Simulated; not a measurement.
# Computing U for Gd in GdTe in the rock-salt structure, part 2 of 3

Aim: see how the computed U of Gd in GdTe in the rock-salt structure follows the conditions that the steps change.

functionals named at each step; plane waves, U on orthogonalised atomic orbitals unless named otherwise, collinear spin, no spin–orbit coupling.

So far, computed U (eV): step 3 (LDA, q-mesh 2×2×1, LDA+U(LR)) 4.95; step 4 (PBE, q-mesh 2×2×1, isotropic strain to volume × 0.92, PBE+U(LR)) 4.64; step 5 (PBE, q-mesh 2×2×1, 0.25 electrons a magnetic atom, PBE+U(LR)) 4.77.

## 6. PBE, q-mesh 2×2×1, parallel moments

Level of this step: PBE with U on Gd f by linear response, ortho-atomic projectors.

The response belongs to the state on which it is measured, so another spin state can give another U.

File input.yaml:

```yaml
crystal:
  lattice:
    - [0.0, 3.040706635, 3.040706635]
    - [3.040706635, 0.0, 3.040706635]
    - [6.08141327, 6.08141327, 0.0]
  atoms:
    - { symbol: Gd, position: [0.0, 0.0, 0.0], spin: 7.9 }
    - { symbol: Gd, position: [0.0, 0.0, 0.5], spin: 7.9 }
    - { symbol: Te, position: [0.5, 0.5, 0.25] }
    - { symbol: Te, position: [0.5, 0.5, 0.75] }
magnetization:
  spin_polarized: true
kpoints:
  mp_grid: { grid: [6, 6, 3] }
hamiltonian:
  xc: pbe
  hubbard:
    sites: [{ species: Gd, l: f, u_eff: linear-response }]
    projectors: ortho-atomic
    lr: { qmesh: [2, 2, 1] }
scf:
  occupations: { method: fermi_dirac, width: 0.05 }
output:
  eigenvalues: true
```

Command:

```bash
dft run input.yaml --threads 4 --pin off --max-ram 8192MiB --backend cpu --events-out ev --progress --plain --runs-dir out
```

Numbers of over 12 decimals in the logs are rounded to 6 here.

The program printed:

```text
[...]
LR-U cycle 1: input U_eff = [0.000, 0.000] eV
Crystal: 4 atoms, lattice volume = 112.456 Å³
Basis set: ecut = 420 eV, 2171 PW (Γ)
Bands: 51, of which v1, the nominal top of the filled ones, is band 34 counted from 1 (33 counted from 0)
Symmetry: 24 space group operations
[...]
k-points: 16 of 108
[...]
Starting moments: Σ|m| = 15.8 μB on 2 of 4 sites
[...]
k-point 1 ↑: bands = [... 30 lower, 5.5650, 5.5650, 5.5744, 5.5755, 8.5224, 10.1328, 10.1328, 10.4717, ... 13 higher]
  k-point 2 ↑: bands = [... 30 lower, 5.5650, 5.5659, 5.5744, 5.5912, 8.1322, 9.7029, 10.0205, 10.4717, ... 13 higher]
  k-point 15 ↓: bands = [... 30 lower, 15.5427, 15.5858, 15.5934, 15.5965, 15.6156, 15.6183, 15.6986, 15.7027, ... 13 higher]
Occupation matrices written to <dir>
[key lines of the parts left out:]
SCF converged after 13 iterations
Magnetization: 14.4605 μB (41.2302 up, 26.7698 down)
Free energy (F): -32629.263355 eV
Fermi energy:    14.128412 eV
```

Run time: 46 s. Hardware: 4 threads of Arm Neoverse V2, shared host; peak memory 1.1 GiB; 3 min of CPU time.

Site by site:

| site | electrons | χ₀ (1/eV) | χ (1/eV) | U (eV) |
| --- | --- | --- | --- | --- |
| Gd1 and 1 alike | 7.275 | -0.9641 | -0.1692 | 4.85 |

For Gd1 the on-site elements alone give 1/χ₀ − 1/χ = 4.87 eV, the inverses of the full matrices 4.79 eV, and the program reports 4.85 eV, after an interpolation towards a dense mesh that it makes on unshifted meshes and on single cells of several shells. The state, moments and gap printed next belong to the closing SCF at this U.

This step gave:

```
magnetization  : 14.46 μB
final state    : ferromagnetic
largest moment : 7.107 μB
```

U on Gd is 4.85 eV. No earlier run differs from this one in a single respect, so no shift is read off.

## 7. PBE, q-mesh 2×2×1, from U = 3 eV

The response is now measured on a state that already has a U. Where the value that comes out equals the one put in, U is self-consistent.

input.yaml, the sections that differ from step 6:

```yaml
crystal:
  lattice:
    - [0.0, 3.040706635, 3.040706635]
    - [3.040706635, 0.0, 3.040706635]
    - [6.08141327, 6.08141327, 0.0]
  atoms:
    - { symbol: Gd, position: [0.0, 0.0, 0.0], spin: 7.9 }
    - { symbol: Gd, position: [0.0, 0.0, 0.5], spin: -7.9 }
    - { symbol: Te, position: [0.5, 0.5, 0.25] }
    - { symbol: Te, position: [0.5, 0.5, 0.75] }
hamiltonian:
  xc: pbe
  hubbard:
    sites: [{ species: Gd, l: f, u_eff: linear-response, starting_u: 3.0 }]
    projectors: ortho-atomic
    lr: { qmesh: [2, 2, 1] }
# magnetization, kpoints, scf, output: as in step 6
```

The program printed:

```text
[...]
LR-U cycle 1: input U_eff = [3.000, 3.000] eV
Crystal: 4 atoms, lattice volume = 112.456 Å³
Basis set: ecut = 420 eV, 2171 PW (Γ)
Bands: 51, of which v1, the nominal top of the filled ones, is band 34 counted from 1 (33 counted from 0)
Symmetry: 12 space group operations
[...]
k-points: 16 of 108
[...]
Starting moments: Σ|m| = 15.8 μB on 2 of 4 sites
[...]
k-point 1 ↑: bands = [... 30 lower, 10.4762, 11.1786, 11.1786, 13.9669, 14.1590, 14.1590, 14.8748, 15.0733, ... 13 higher]
  k-point 2 ↑: bands = [... 30 lower, 10.4745, 11.1534, 11.1650, 13.9992, 14.1729, 14.2453, 14.7694, 15.0794, ... 13 higher]
  k-point 15 ↓: bands = [... 30 lower, 9.7520, 10.0145, 10.1492, 14.3215, 14.7666, 14.7892, 15.0807, 15.1530, ... 13 higher]
Occupation matrices written to <dir>
[key lines of the parts left out:]
SCF converged after 13 iterations
Magnetization: 0.0000 μB (34.0000 up, 34.0000 down)
Free energy (F): -32629.403047 eV
Fermi energy:    14.052657 eV
```

Elapsed: 37 s, on 4 threads; peak memory 1.1 GiB; 2.4 min of CPU time.

Site by site:

| site | electrons | χ₀ (1/eV) | χ (1/eV) | U (eV) |
| --- | --- | --- | --- | --- |
| Gd1 | 7.091 | -0.1198 | -0.08308 | 3.68 |
| Gd2 | 7.091 | -0.1198 | -0.08308 | 3.68 |

For Gd1 the on-site elements alone give 1/χ₀ − 1/χ = 3.69 eV, the inverses of the full matrices 3.66 eV, and the program reports 3.68 eV, after an interpolation towards a dense mesh that it makes on unshifted meshes and on single cells of several shells. The state, moments and gap printed next belong to the closing SCF at this U.

This step gave:

```yaml
magnetization: 0 μB
final_state: antiferromagnetic
largest_moment: 7.132 μB
```

U on Gd is 3.68 eV. No earlier run differs from this one in a single respect, so no shift is read off.

## 8. PBE, q-mesh 2×2×1, isotropic strain to volume × 0.96

A change of volume alters both the overlap and the screening, so U need not stay put.

The cell differs from that of the last finished run.

input.yaml, the sections that differ from step 7:

```yaml
crystal:
  lattice:
    - [0.0, 2.9996109671, 2.9996109671]
    - [2.9996109671, 0.0, 2.9996109671]
    - [5.9992219342, 5.9992219342, 0.0]
  atoms:
    - { symbol: Gd, position: [0.0, 0.0, 0.0], spin: 7.9 }
    - { symbol: Gd, position: [0.0, 0.0, 0.5], spin: -7.9 }
    - { symbol: Te, position: [0.5, 0.5, 0.25] }
    - { symbol: Te, position: [0.5, 0.5, 0.75] }
hamiltonian:
  xc: pbe
  hubbard:
    sites: [{ species: Gd, l: f, u_eff: linear-response }]
    projectors: ortho-atomic
    lr: { qmesh: [2, 2, 1] }
# magnetization, kpoints, scf, output: as in step 7
```

The program printed:

```text
[...]
LR-U cycle 1: input U_eff = [0.000, 0.000] eV
Crystal: 4 atoms, lattice volume = 107.958 Å³
Basis set: ecut = 420 eV, 2123 PW (Γ)
Bands: 51, of which v1, the nominal top of the filled ones, is band 34 counted from 1 (33 counted from 0)
Symmetry: 12 space group operations
[...]
k-points: 16 of 108
[...]
Starting moments: Σ|m| = 15.8 μB on 2 of 4 sites
[...]
k-point 1 ↑: bands = [... 30 lower, 11.1195, 11.8182, 11.8182, 14.6535, 14.7932, 14.7932, 15.5904, 16.1009, ... 13 higher]
  k-point 2 ↑: bands = [... 30 lower, 11.1178, 11.7931, 11.8045, 14.6607, 14.8262, 14.8730, 15.4675, 16.1222, ... 13 higher]
  k-point 15 ↓: bands = [... 30 lower, 10.3486, 10.6072, 10.7415, 15.0002, 15.5278, 15.5914, 16.2241, 16.2737, ... 13 higher]
Occupation matrices written to <dir>
[key lines of the parts left out:]
SCF converged after 13 iterations
Magnetization: 0.0000 μB (34.0000 up, 34.0000 down)
Free energy (F): -32629.133461 eV
Fermi energy:    14.708917 eV
```

Wall time 37 s (4 threads); peak memory 1.1 GiB; 2.4 min of CPU time.

The response of each shell:

| site | electrons | χ₀ (1/eV) | χ (1/eV) | U (eV) |
| --- | --- | --- | --- | --- |
| Gd1 | 7.254 | -0.6852 | -0.1611 | 4.72 |
| Gd2 | 7.254 | -0.6852 | -0.1611 | 4.72 |

For Gd1 the on-site elements alone give 1/χ₀ − 1/χ = 4.75 eV, the inverses of the full matrices 4.67 eV, and the program reports 4.72 eV, after an interpolation towards a dense mesh that it makes on unshifted meshes and on single cells of several shells. The state, moments and gap printed next belong to the closing SCF at this U.

Numbers from this step:

- magnetization: 0 μB
- final state: antiferromagnetic
- largest moment: 7.141 μB

U on Gd is 4.72 eV here against 4.64 eV (+2 %) in the run that differs in the volume alone (PBE, q-mesh 2×2×1, isotropic strain to volume × 0.92), at 1.0 times its CPU time.

## 9. PBE, q-mesh 2×2×1, from U = 4.5 eV

The response is now measured on a state that already has a U. Where the value that comes out equals the one put in, U is self-consistent.

input.yaml, the sections that differ from step 8:

```yaml
crystal:
  lattice:
    - [0.0, 3.040706635, 3.040706635]
    - [3.040706635, 0.0, 3.040706635]
    - [6.08141327, 6.08141327, 0.0]
  atoms:
    - { symbol: Gd, position: [0.0, 0.0, 0.0], spin: 7.9 }
    - { symbol: Gd, position: [0.0, 0.0, 0.5], spin: -7.9 }
    - { symbol: Te, position: [0.5, 0.5, 0.25] }
    - { symbol: Te, position: [0.5, 0.5, 0.75] }
hamiltonian:
  xc: pbe
  hubbard:
    sites: [{ species: Gd, l: f, u_eff: linear-response, starting_u: 4.5 }]
    projectors: ortho-atomic
    lr: { qmesh: [2, 2, 1] }
# magnetization, kpoints, scf, output: as in step 8
```

The program printed:

```text
[...]
LR-U cycle 1: input U_eff = [4.500, 4.500] eV
Crystal: 4 atoms, lattice volume = 112.456 Å³
Basis set: ecut = 420 eV, 2171 PW (Γ)
Bands: 51, of which v1, the nominal top of the filled ones, is band 34 counted from 1 (33 counted from 0)
Symmetry: 12 space group operations
[...]
k-points: 16 of 108
[...]
Starting moments: Σ|m| = 15.8 μB on 2 of 4 sites
[...]
k-point 1 ↑: bands = [... 30 lower, 10.4752, 11.1752, 11.1752, 13.9142, 14.1577, 14.1577, 14.7774, 14.7774, ... 13 higher]
  k-point 2 ↑: bands = [... 30 lower, 10.4722, 11.1483, 11.1605, 13.9749, 14.1532, 14.2529, 14.6446, 14.7708, ... 13 higher]
  k-point 15 ↓: bands = [... 30 lower, 9.7515, 10.0155, 10.1497, 14.2695, 14.5863, 14.5966, 14.7302, 14.8076, ... 13 higher]
Occupation matrices written to <dir>
[key lines of the parts left out:]
SCF converged after 15 iterations
Magnetization: 0.0000 μB (34.0000 up, 34.0000 down)
Free energy (F): -32629.506780 eV
Fermi energy:    14.028793 eV
```

The job ended after 31 s (4 threads; peak memory 1.1 GiB; 2 min of CPU time).

Bare and screened response, and U:

| site | electrons | χ₀ (1/eV) | χ (1/eV) | U (eV) |
| --- | --- | --- | --- | --- |
| Gd1 | 7.051 | -0.04476 | -0.04007 | 2.61 |
| Gd2 | 7.051 | -0.04476 | -0.04007 | 2.61 |

For Gd1 the on-site elements alone give 1/χ₀ − 1/χ = 2.62 eV, the inverses of the full matrices 2.61 eV, and the program reports 2.61 eV. The state, moments and gap printed next belong to the closing SCF at this U.

This step gave:

```yaml
magnetization: 0 μB
final_state: antiferromagnetic
largest_moment: 7.084 μB
```

U on Gd is 2.61 eV here against 3.68 eV (-29 %) in the run that differs in the starting U alone (PBE, q-mesh 2×2×1, from U = 3 eV), at 0.84 times its CPU time.

## 10. PBE, q-mesh 2×2×1, from U = 6 eV

The response is now measured on a state that already has a U. Where the value that comes out equals the one put in, U is self-consistent.

input.yaml, as its differences from that of step 9:

```diff
@@ -17,3 +17,3 @@
   hubbard:
-    sites: [{ species: Gd, l: f, u_eff: linear-response, starting_u: 4.5 }]
+    sites: [{ species: Gd, l: f, u_eff: linear-response, starting_u: 6.0 }]
     projectors: ortho-atomic
```

The program printed:

```text
[...]
LR-U cycle 1: input U_eff = [6.000, 6.000] eV
Crystal: 4 atoms, lattice volume = 112.456 Å³
Basis set: ecut = 420 eV, 2171 PW (Γ)
Bands: 51, of which v1, the nominal top of the filled ones, is band 34 counted from 1 (33 counted from 0)
Symmetry: 12 space group operations
[...]
k-points: 16 of 108
[...]
Starting moments: Σ|m| = 15.8 μB on 2 of 4 sites
[...]
k-point 1 ↑: bands = [... 30 lower, 10.4826, 11.1762, 11.1762, 13.8451, 14.1404, 14.1404, 14.5368, 14.5368, ... 13 higher]
  k-point 2 ↑: bands = [... 30 lower, 10.4772, 11.1473, 11.1599, 13.9375, 14.1098, 14.2515, 14.4509, 14.5110, ... 13 higher]
  k-point 15 ↓: bands = [... 30 lower, 9.7526, 10.0200, 10.1537, 14.1797, 14.3656, 14.3865, 14.4534, 14.5310, ... 13 higher]
Occupation matrices written to <dir>
[key lines of the parts left out:]
SCF converged after 15 iterations
Magnetization: 0.0000 μB (34.0000 up, 34.0000 down)
Free energy (F): -32629.667518 eV
Fermi energy:    13.987464 eV
```

Run time: 32 s. Hardware: 4 threads; peak memory 1.1 GiB.

Bare and screened response, and U:

| site | electrons | χ₀ (1/eV) | χ (1/eV) | U (eV) |
| --- | --- | --- | --- | --- |
| Gd1 | 7.031 | -0.02064 | -0.02003 | 1.49 |
| Gd2 | 7.031 | -0.02064 | -0.02003 | 1.49 |

For Gd1 the on-site elements alone give 1/χ₀ − 1/χ = 1.49 eV, the inverses of the full matrices 1.48 eV, and the program reports 1.49 eV. The state, moments and gap printed next belong to the closing SCF at this U.

Numbers from this step:

| Item | Value |
| --- | --- |
| magnetization | 0 μB |
| final state | antiferromagnetic |
| largest moment | 7.009 μB |

U on Gd is 1.49 eV here against 2.61 eV (-43 %) in the run that differs in the starting U alone (PBE, q-mesh 2×2×1, from U = 4.5 eV), at 1.0 times its CPU time.

## 11. PBE, q-mesh 2×2×1, isotropic strain to volume × 1.08

A change of volume alters both the overlap and the screening, so U need not stay put.

The cell differs from that of the last finished run.

input.yaml, the sections that differ from step 10:

```yaml
crystal:
  lattice:
    - [0.0, 3.1197211241, 3.1197211241]
    - [3.1197211241, 0.0, 3.1197211241]
    - [6.2394422481, 6.2394422481, 0.0]
  atoms:
    - { symbol: Gd, position: [0.0, 0.0, 0.0], spin: 7.9 }
    - { symbol: Gd, position: [0.0, 0.0, 0.5], spin: -7.9 }
    - { symbol: Te, position: [0.5, 0.5, 0.25] }
    - { symbol: Te, position: [0.5, 0.5, 0.75] }
hamiltonian:
  xc: pbe
  hubbard:
    sites: [{ species: Gd, l: f, u_eff: linear-response }]
    projectors: ortho-atomic
    lr: { qmesh: [2, 2, 1] }
# magnetization, kpoints, scf, output: as in step 10
```

The program printed:

```text
[...]
LR-U cycle 1: input U_eff = [0.000, 0.000] eV
Crystal: 4 atoms, lattice volume = 121.453 Å³
Basis set: ecut = 420 eV, 2413 PW (Γ)
Bands: 51, of which v1, the nominal top of the filled ones, is band 34 counted from 1 (33 counted from 0)
Symmetry: 12 space group operations
[...]
k-points: 16 of 108
[...]
Starting moments: Σ|m| = 15.8 μB on 2 of 4 sites
[...]
k-point 1 ↑: bands = [... 30 lower, 9.3442, 10.0536, 10.0536, 12.8352, 13.0082, 13.0082, 13.7108, 14.1157, ... 13 higher]
  k-point 2 ↑: bands = [... 30 lower, 9.3447, 10.0316, 10.0424, 12.8504, 13.0252, 13.0945, 13.6666, 14.1213, ... 13 higher]
  k-point 15 ↓: bands = [... 30 lower, 8.7028, 8.9653, 9.0996, 13.1781, 13.6216, 13.6862, 14.2180, 14.2745, ... 13 higher]
Occupation matrices written to <dir>
[key lines of the parts left out:]
SCF converged after 16 iterations
Magnetization: 0.0000 μB (34.0000 up, 34.0000 down)
Free energy (F): -32629.454711 eV
Fermi energy:    12.914282 eV
```

It took 46 s on 4 threads; peak memory 1.2 GiB.

Site by site:

| site | electrons | χ₀ (1/eV) | χ (1/eV) | U (eV) |
| --- | --- | --- | --- | --- |
| Gd1 | 7.285 | -1.255 | -0.1738 | 4.93 |
| Gd2 | 7.285 | -1.255 | -0.1738 | 4.93 |

For Gd1 the on-site elements alone give 1/χ₀ − 1/χ = 4.96 eV, the inverses of the full matrices 4.86 eV, and the program reports 4.93 eV, after an interpolation towards a dense mesh that it makes on unshifted meshes and on single cells of several shells. The state, moments and gap printed next belong to the closing SCF at this U.

Numbers from this step:

```
magnetization  : 0 μB
final state    : antiferromagnetic
largest moment : 7.201 μB
```

U on Gd is 4.93 eV here against 4.72 eV (+4 %) in the run that differs in the volume alone (PBE, q-mesh 2×2×1, isotropic strain to volume × 0.96), at 1.3 times its CPU time.

## 12. PBE, q-mesh 2×2×1, isotropic strain to volume × 1.04

A change of volume alters both the overlap and the screening, so U need not stay put.

The cell differs from that of the last finished run.

input.yaml, as its differences from that of step 11:

```diff
@@ -2,5 +2,5 @@
   lattice:
-    - [0.0, 3.1197211241, 3.1197211241]
-    - [3.1197211241, 0.0, 3.1197211241]
-    - [6.2394422481, 6.2394422481, 0.0]
+    - [0.0, 3.0807205215, 3.0807205215]
+    - [3.0807205215, 0.0, 3.0807205215]
+    - [6.161441043, 6.161441043, 0.0]
   atoms:
```

The program printed:

```text
[...]
LR-U cycle 1: input U_eff = [0.000, 0.000] eV
Crystal: 4 atoms, lattice volume = 116.954 Å³
Basis set: ecut = 420 eV, 2297 PW (Γ)
Bands: 51, of which v1, the nominal top of the filled ones, is band 34 counted from 1 (33 counted from 0)
Symmetry: 12 space group operations
[...]
k-points: 16 of 108
[...]
Starting moments: Σ|m| = 15.8 μB on 2 of 4 sites
[...]
k-point 1 ↑: bands = [... 30 lower, 9.8896, 10.5970, 10.5970, 13.4004, 13.5637, 13.5637, 14.2917, 14.7386, ... 13 higher]
  k-point 2 ↑: bands = [... 30 lower, 9.8894, 10.5741, 10.5851, 13.4132, 13.5846, 13.6476, 14.2239, 14.7452, ... 13 higher]
  k-point 15 ↓: bands = [... 30 lower, 9.2062, 9.4694, 9.6043, 13.7434, 14.2144, 14.2786, 14.8438, 14.8998, ... 13 higher]
Occupation matrices written to <dir>
[key lines of the parts left out:]
SCF converged after 13 iterations
Magnetization: 0.0000 μB (34.0000 up, 34.0000 down)
Free energy (F): -32629.428096 eV
Fermi energy:    13.471360 eV
```

Run time: 40 s. Hardware: 4 threads; peak memory 1.1 GiB; 2.6 min of CPU time.

Bare and screened response, and U:

| site | electrons | χ₀ (1/eV) | χ (1/eV) | U (eV) |
| --- | --- | --- | --- | --- |
| Gd1 | 7.273 | -1.033 | -0.1705 | 4.87 |
| Gd2 | 7.273 | -1.033 | -0.1705 | 4.87 |

For Gd1 the on-site elements alone give 1/χ₀ − 1/χ = 4.90 eV, the inverses of the full matrices 4.80 eV, and the program reports 4.87 eV, after an interpolation towards a dense mesh that it makes on unshifted meshes and on single cells of several shells. The state, moments and gap printed next belong to the closing SCF at this U.

Numbers from this step:

```yaml
magnetization: 0 μB
final_state: antiferromagnetic
largest_moment: 7.181 μB
```

U on Gd is 4.87 eV here against 4.93 eV (-1 %) in the run that differs in the volume alone (PBE, q-mesh 2×2×1, isotropic strain to volume × 1.08), at 0.87 times its CPU time.

## 13. PBEsol, q-mesh 2×2×1

U mends what the functional lacks, so it depends on the functional.

input.yaml, the sections that differ from step 12:

```yaml
crystal:
  lattice:
    - [0.0, 3.040706635, 3.040706635]
    - [3.040706635, 0.0, 3.040706635]
    - [6.08141327, 6.08141327, 0.0]
  atoms:
    - { symbol: Gd, position: [0.0, 0.0, 0.0], spin: 7.9 }
    - { symbol: Gd, position: [0.0, 0.0, 0.5], spin: -7.9 }
    - { symbol: Te, position: [0.5, 0.5, 0.25] }
    - { symbol: Te, position: [0.5, 0.5, 0.75] }
hamiltonian:
  xc: pbesol
  hubbard:
    sites: [{ species: Gd, l: f, u_eff: linear-response }]
    projectors: ortho-atomic
    lr: { qmesh: [2, 2, 1] }
# magnetization, kpoints, scf, output: as in step 12
```

The program printed:

```text
[...]
LR-U cycle 1: input U_eff = [0.000, 0.000] eV
Crystal: 4 atoms, lattice volume = 112.456 Å³
Basis set: ecut = 420 eV, 2171 PW (Γ)
Bands: 51, of which v1, the nominal top of the filled ones, is band 34 counted from 1 (33 counted from 0)
Symmetry: 12 space group operations
[...]
k-points: 16 of 108
[...]
Starting moments: Σ|m| = 15.8 μB on 2 of 4 sites
[...]
k-point 1 ↑: bands = [... 30 lower, 10.3224, 11.0372, 11.0372, 13.8358, 13.9888, 13.9888, 14.7117, 15.2407, ... 13 higher]
  k-point 2 ↑: bands = [... 30 lower, 10.3216, 11.0145, 11.0247, 13.8478, 14.0075, 14.0650, 14.6235, 15.2515, ... 13 higher]
  k-point 15 ↓: bands = [... 30 lower, 9.6015, 9.8665, 10.0026, 14.1690, 14.6750, 14.7410, 15.3515, 15.4021, ... 13 higher]
Occupation matrices written to <dir>
[key lines of the parts left out:]
SCF converged after 13 iterations
Magnetization: 0.0000 μB (34.0000 up, 34.0000 down)
Free energy (F): -32264.241120 eV
Fermi energy:    13.898166 eV
```

Wall time 39 s (4 threads); peak memory 1.1 GiB.

Site by site:

| site | electrons | χ₀ (1/eV) | χ (1/eV) | U (eV) |
| --- | --- | --- | --- | --- |
| Gd1 | 7.262 | -0.8341 | -0.1653 | 4.82 |
| Gd2 | 7.262 | -0.8341 | -0.1653 | 4.82 |

For Gd1 the on-site elements alone give 1/χ₀ − 1/χ = 4.85 eV, the inverses of the full matrices 4.77 eV, and the program reports 4.82 eV, after an interpolation towards a dense mesh that it makes on unshifted meshes and on single cells of several shells. The state, moments and gap printed next belong to the closing SCF at this U.

This step gave:

```
magnetization  : 0 μB
final state    : antiferromagnetic
largest moment : 7.153 μB
```

U on Gd is 4.82 eV here against 4.95 eV (-3 %) in the run that differs in the functional alone (LDA, q-mesh 2×2×1), at 0.99 times its CPU time.

(Continued in part 3 of 3.)

[Logs and program files are shortened in this print: banners, set-up blocks, solver, clock and traceback lines can be left out without a mark of their own.]

[Logs are printed without paths, hosts, clocks, repeated set-up lines and the standing remarks that a program may print on its own settings, such as how far it seeks lower states.]

[Hosts, paths, dates, database ids (printed as entryN), source tags and the programs' standing remarks are cut or masked in the printed files.]

[Where a cell is said to come from a database of computed structures, the database is the Materials Project.]
